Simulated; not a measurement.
Records of electronic-structure calculations.

```
HRu2C, from a guessed structure to a relaxed one
1.0
     1.56305    0.90243    4.37838
    -1.56305    0.90243    4.37838
     0.00000   -1.80486    4.37838
Ru C H
2 1 1
Direct
  0.24498 0.24498 0.24498
  0.75502 0.75502 0.75502
  0.50000 0.50000 0.50000
  0.00000 0.00000 0.00000
# method: DFT, PBE, plane-wave PAW, files of the set soft_1, scalar-relativistic, no spin, cell and ions relaxed at zero pressure; PAW set soft_1 (and 1 further level or step)
# program: unnamed code
# settings of one run: cutoff 420 eV, 11×11×11 k-mesh, Fermi-Dirac occupations, smearing width 0.05 eV, PAW set soft 1
# cost: 2 runs, 20 s in all on 4 threads of Arm Neoverse V1, shared host (the runs of this entry)
# notes: Bands cross the Fermi level, so it is a metal or semimetal at this level. The electron count is odd, which forces that without spin polarisation or a larger cell. The runs have no spin, and magnetism wasn’t tested.
# space group, relaxed: R-3m
# conventional cell: a = 3.126, b = 3.126, c = 13.135 Å; α = 90.0°, β = 90.0°, γ = 120.0°
# volume per atom: 9.26 Å³ (guess 8.31)
```

[Logs are printed without paths, hosts, clocks, repeated set-up lines and the standing remarks that a program may print on its own settings, such as how far it seeks lower states.]

[Hosts, paths, dates, database ids (printed as entryN), source tags and the programs' standing remarks are cut or masked in the printed files.]
